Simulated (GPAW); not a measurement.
**STM contrast on 1T-PtSTe monolayer**

What would a tunnelling microscope show on 1T-PtSTe monolayer?

Calculated with GPAW 26.7.0; GPAW, PAW setups; layer in a repeated cell with vacuum, relaxation of atoms and in-plane cell, in the first sound run; inputs show where later runs differ.

### 1. The starting structure

The cell holds 3 atoms: 1 Te, 1 Pt and 1 S. Cell: a = 3.795 Å, b = 3.795 Å, c = 20.338 Å, α = 90.0°, β = 90.0°, γ = 120.0°. Vacuum lies along c.

Structure file:

```
Te Pt S
1.0
     3.79500    0.00000    0.00000
    -1.89750    3.28657    0.00000
     0.00000    0.00000   20.33830
Te Pt S
1 1 1
Direct
  0.66667 0.33333 0.44251
  0.00000 0.00000 0.51351
  0.33333 0.66667 0.55748
```

### 2. Relaxing the atoms

Forces are removed first; all later runs use this geometry.

File run.py:

```python
import json
import numpy as np
from ase import Atoms
from ase.filters import FrechetCellFilter
from ase.optimize import BFGS
from gpaw import GPAW, PW

slab = Atoms(
    ['Te', 'Pt', 'S'],
    positions=[
        [1.89750, 1.09552, 9.00000],
        [0.00000, 0.00000, 10.44385],
        [-0.00000, 2.19104, 11.33828]],
    cell=[[3.795, 0.0, 0.0], [-1.8975, 3.28657, 0.0], [0.0, 0.0, 20.3383]],
    pbc=[True, True, True])

slab.calc = GPAW(mode=PW(600), xc='PBE', kpts={'size': (9, 9, 1), 'gamma': True},
                 occupations={'name': 'fermi-dirac', 'width': 0.05}, nbands='160%',
                 convergence={'density': 1e-05}, maxiter=200,
                 symmetry={'tolerance': 1e-3}, txt='slab.txt')
result = {}
# The in-plane cell is free; stress needs a cell that repeats along all three vectors
path = []
opt = BFGS(FrechetCellFilter(slab, mask=[1, 1, 0, 0, 0, 1]), maxstep=0.2)
opt.attach(lambda: path.append((slab.get_potential_energy(), slab.positions.tolist(), slab.get_forces().tolist())))
result['relaxed'] = bool(opt.run(fmax=0.02, steps=45))
result['path'] = path
result['cell'] = slab.cell.tolist()
print('in-plane lattice', slab.cell.cellpar().round(4)[[0, 1, 5]])
energy = slab.get_potential_energy()
fermi = slab.calc.get_fermi_level()
v = slab.calc.get_electrostatic_potential().mean((0, 1)) - fermi
n = slab.calc.get_pseudo_density().mean((0, 1))
L = slab.cell[2, 2]
z = np.arange(len(v)) * L / len(v)
low, high = slab.positions[:, 2].min(), slab.positions[:, 2].max()
below, above = np.interp([low - 6.8, high + 6.8], z, v)
slopes = [np.interp(x, z, np.gradient(v, z)) for x in (low - 6.8, high + 6.8)]
eps = np.array([[slab.calc.get_eigenvalues(k, s) for k in range(len(slab.calc.get_ibz_k_points()))]
                for s in range(slab.calc.get_number_of_spins())]) - fermi
top, bottom = eps[eps < 0].max(), eps[eps > 0].min()
dipole = slab.get_dipole_moment()[2]
print(f'energy {energy:.4f} eV, Fermi level {fermi:.4f} eV, dipole {dipole:.5f} e A')
print(f'potential 6.8 A off the faces, from the Fermi level: lower {below:.4f} eV, upper {above:.4f} eV')
print(f'slope of the potential there: lower {slopes[0]:.5f}, upper {slopes[1]:.5f} eV/A')
print(f'nearest levels on the mesh: {top:.4f} and {bottom:.4f} eV')
print('magnetic moment', round(slab.get_magnetic_moment(), 3))
result.update(energy=energy, fermi=fermi, dipole=dipole, below=below, above=above, slopes=slopes, edges=[top, bottom],
              z=z.tolist(), v=v.tolist(), n=n.tolist(), positions=slab.positions.tolist(),
              forces=slab.get_forces(apply_constraint=False).tolist(), moments=slab.get_magnetic_moments().tolist())
json.dump(result, open('result.json', 'w'))
```

The run is started by

```bash
$ OMP_NUM_THREADS=1 OPENBLAS_NUM_THREADS=1 python run.py
```

The program printed:

```text
Step          Energy          fmax
BFGS:    0      -14.168041        2.693290
BFGS:    1      -14.361267        1.952678
BFGS:    2      -14.553126        0.314176
BFGS:    3      -14.556939        0.245972
BFGS:    4      -14.562575        0.233853
BFGS:    5      -14.569363        0.234883
BFGS:    6      -14.574861        0.157842
BFGS:    7      -14.576836        0.063656
BFGS:    8      -14.577107        0.035135
BFGS:    9      -14.577154        0.021922
BFGS:   10      -14.577170        0.006684
in-plane lattice [  3.8078   3.8078 120.    ]
energy -14.5772 eV, Fermi level -1.7885 eV, dipole -0.13739 e A
potential 6.8 A off the faces, from the Fermi level: lower 4.8347 eV, upper 5.2348 eV
slope of the potential there: lower -0.09708, upper -0.09719 eV/A
nearest levels on the mesh: -0.4920 and 0.4226 eV
magnetic moment 0.0
```

Elapsed: 7.2 min, on 1 thread of Intel Xeon Platinum 8375C at 2.90GHz (Ice Lake), shared host; peak memory 0.4 GiB.

This step gave:

* dipole along the normal: -0.1374 e·Å
* levels nearest the Fermi level on the mesh: -0.4920, 0.4226 eV from the Fermi level

Table of electrostatic potential energy of an electron (without an applied field's), less the Fermi level, planar mean by z:

```
z (Å)  electrostatic potential energy of an electron (without an applied field's), less the Fermi level, planar mean (eV)
  0.0                                                                                                                5.04
  0.5                                                                                                                4.99
  1.0                                                                                                                4.94
  1.5                                                                                                                4.89
  2.0                                                                                                                4.85
  2.5                                                                                                                4.80
  3.0                                                                                                                4.75
  3.5                                                                                                                4.70
  4.0                                                                                                                4.65
  4.5                                                                                                                4.60
  5.0                                                                                                                4.55
  5.5                                                                                                                4.50
  6.0                                                                                                                4.44
  6.5                                                                                                                4.33
  7.0                                                                                                                4.06
  7.5                                                                                                                3.13
  8.0                                                                                                              -0.238
  8.5                                                                                                               -10.3
  9.0                                                                                                               -17.8
  9.5                                                                                                               -8.97
 10.0                                                                                                               -11.0
 10.5                                                                                                               -13.0
 11.0                                                                                                               -7.60
 11.5                                                                                                               -12.5
 12.0                                                                                                               -2.22
 12.5                                                                                                                3.93
 13.0                                                                                                                5.35
 13.5                                                                                                                5.61
 14.0                                                                                                                5.63
 14.5                                                                                                                5.60
 15.0                                                                                                                5.56
 15.5                                                                                                                5.51
 16.0                                                                                                                5.46
 16.5                                                                                                                5.41
 17.0                                                                                                                5.36
 17.5                                                                                                                5.32
 18.0                                                                                                                5.27
 18.5                                                                                                                5.22
 19.0                                                                                                                5.17
 19.5                                                                                                                5.12
 20.0                                                                                                                5.07
```

Table of pseudo valence density, planar mean by z:

z (Å), pseudo valence density, planar mean (e/Å³) and a bar:
```
      5.0       0.00 
      5.5       0.00 
      6.0       0.00 
      6.5       0.00 
      7.0       0.01 
      7.5       0.05 #
      8.0       0.16 ####
      8.5       0.24 ######
      9.0       0.14 ###
      9.5       0.45 ###########
     10.0       0.89 ######################
     10.5       1.23 ##############################
     11.0       0.55 #############
     11.5       0.33 ########
     12.0       0.27 #######
     12.5       0.10 ##
     13.0       0.02 #
     13.5       0.00 
     14.0       0.00 
     14.5       0.00 
     15.0       0.00
```

The relaxation lowered the energy of the cell by 0.410 eV (energies extrapolated to zero smearing; the optimiser's log prints free energies). The largest force left on a free atom is 0.0067 eV/Å.

### 3. The slab's potential

The work function is the vacuum plateau of the electrostatic potential less the Fermi level; a dipole layer lets the two faces have plateaus of their own.

This step: GPAW, PAW setups; slab in vacuum (GPAW 26.7.0).

The cell differs from the one that the last finished run ended in (c 20.338 → 20.619 Å).

File run.py:

```python
import json
import numpy as np
from ase import Atoms
from ase.dft.stm import STM
from gpaw import GPAW, PW

slab = Atoms(
    ['Te', 'Pt', 'S'],
    positions=[
        [1.90389, 1.09921, 9.00000],
        [-0.00000, -0.00000, 10.42912],
        [0.00000, 2.19842, 11.61942]],
    cell=[[3.80779, -0.0, 0.0], [-1.90389, 3.29764, 0.0], [0.0, 0.0, 20.6194]],
    pbc=[True, True, False])

slab.calc = GPAW(mode=PW(400), xc='PBE', kpts={'size': (9, 9, 1), 'gamma': True},
                 occupations={'name': 'fermi-dirac', 'width': 0.05}, nbands='160%',
                 convergence={'density': 1e-05}, maxiter=200,
                 poissonsolver={'dipolelayer': 'xy'},
                 symmetry={'tolerance': 1e-3}, txt='slab.txt')
result = {}
energy = slab.get_potential_energy()
fermi = slab.calc.get_fermi_level()
v = slab.calc.get_electrostatic_potential().mean((0, 1)) - fermi
n = slab.calc.get_pseudo_density().mean((0, 1))
L = slab.cell[2, 2]
z = np.arange(len(v)) * L / len(v)
low, high = slab.positions[:, 2].min(), slab.positions[:, 2].max()
below, above = np.interp([low - 6.8, high + 6.8], z, v)
slopes = [np.interp(x, z, np.gradient(v, z)) for x in (low - 6.8, high + 6.8)]
eps = np.array([[slab.calc.get_eigenvalues(k, s) for k in range(len(slab.calc.get_ibz_k_points()))]
                for s in range(slab.calc.get_number_of_spins())]) - fermi
top, bottom = eps[eps < 0].max(), eps[eps > 0].min()
dipole = slab.get_dipole_moment()[2]
print(f'energy {energy:.4f} eV, Fermi level {fermi:.4f} eV, dipole {dipole:.5f} e A')
print(f'potential 6.8 A off the faces, from the Fermi level: lower {below:.4f} eV, upper {above:.4f} eV')
print(f'slope of the potential there: lower {slopes[0]:.5f}, upper {slopes[1]:.5f} eV/A')
print(f'nearest levels on the mesh: {top:.4f} and {bottom:.4f} eV')
print('magnetic moment', round(slab.get_magnetic_moment(), 3))
result.update(energy=energy, fermi=fermi, dipole=dipole, below=below, above=above, slopes=slopes, edges=[top, bottom],
              z=z.tolist(), v=v.tolist(), n=n.tolist(), positions=slab.positions.tolist(),
              forces=slab.get_forces(apply_constraint=False).tolist(), moments=slab.get_magnetic_moments().tolist())

# Images need the states of the whole zone, up to time reversal
slab.calc = slab.calc.fixed_density(symmetry={'point_group': False}, txt='states.txt', nbands='220%',
                                    convergence={'bands': 'CBM+0.8'})
stm = STM(slab)
result['stm'] = []
for bias in [-0.5, 0.5]:
    height = high + 4.0
    current = stm.get_averaged_current(bias, height)
    x, y, h = stm.scan(bias, current)
    i, f = divmod(height / L * stm.ldos.shape[2], 1)
    I = abs((1 - f) * stm.ldos[:, :, int(i)] + f * stm.ldos[:, :, int(i) + 1])
    print(f'bias {bias} V: mean current at 4.0 A {current:.4e}, corrugation {np.ptp(h):.4f} A')
    result['stm'].append(dict(bias=bias, current=current, h=(h - high).tolist(), I=I.tolist()))
json.dump(result, open('result.json', 'w'))
```

The program printed:

```text
energy -14.5156 eV, Fermi level -1.8461 eV, dipole -0.10401 e A
potential 6.8 A off the faces, from the Fermi level: lower 4.3062 eV, upper 5.8013 eV
slope of the potential there: lower 0.00002, upper -0.00005 eV/A
nearest levels on the mesh: -0.4862 and 0.4175 eV
magnetic moment 0.0
bias -0.5 V: mean current at 4.0 A 1.0975e-06, corrugation 0.1562 A
bias 0.5 V: mean current at 4.0 A 3.1456e-08, corrugation 15.9888 A
```

Elapsed: 80 s, on 1 thread; peak memory 0.38 GiB.

Numbers from this step:

* dipole along the normal: -0.1040 e·Å
* levels nearest the Fermi level on the mesh: -0.4862, 0.4175 eV from the Fermi level
* upper work function: 5.801 eV
* lower work function: 4.306 eV
* corrugation -0.5: 0.1562 Å
* upper ionisation energy: 6.287 eV

Electrostatic potential energy of an electron (without an applied field's), less the Fermi level, planar mean against z:

```
z (Å)  electrostatic potential energy of an electron (without an applied field's), less the Fermi level, planar mean (eV)
    0                                                                                                                5.05
    1                                                                                                                4.31
    2                                                                                                                4.31
    3                                                                                                                4.31
    4                                                                                                                4.31
    5                                                                                                                4.30
    6                                                                                                                4.29
    7                                                                                                                4.06
    8                                                                                                               0.672
    9                                                                                                               -18.1
   10                                                                                                               -9.76
   11                                                                                                               -7.95
   12                                                                                                               -4.30
   13                                                                                                                5.28
   14                                                                                                                5.78
   15                                                                                                                5.80
   16                                                                                                                5.80
   17                                                                                                                5.80
   18                                                                                                                5.80
   19                                                                                                                5.80
   20                                                                                                                5.80
```

The pseudo valence density, planar mean by z:

z (Å), pseudo valence density, planar mean (e/Å³) and a bar:
```
        5       0.00 
        6       0.00 
        7       0.01 
        8       0.13 #####
        9       0.12 #####
       10       0.76 ##############################
       11       0.61 ########################
       12       0.29 ###########
       13       0.03 #
       14       0.00 
       15       0.00
```

(Continued in part 2 of 2.)

[Logs are printed without paths, hosts, clocks, repeated set-up lines and the standing remarks that a program may print on its own settings, such as how far it seeks lower states.]

[Hosts, paths, dates, database ids (printed as entryN), source tags and the programs' standing remarks are cut or masked in the printed files.]
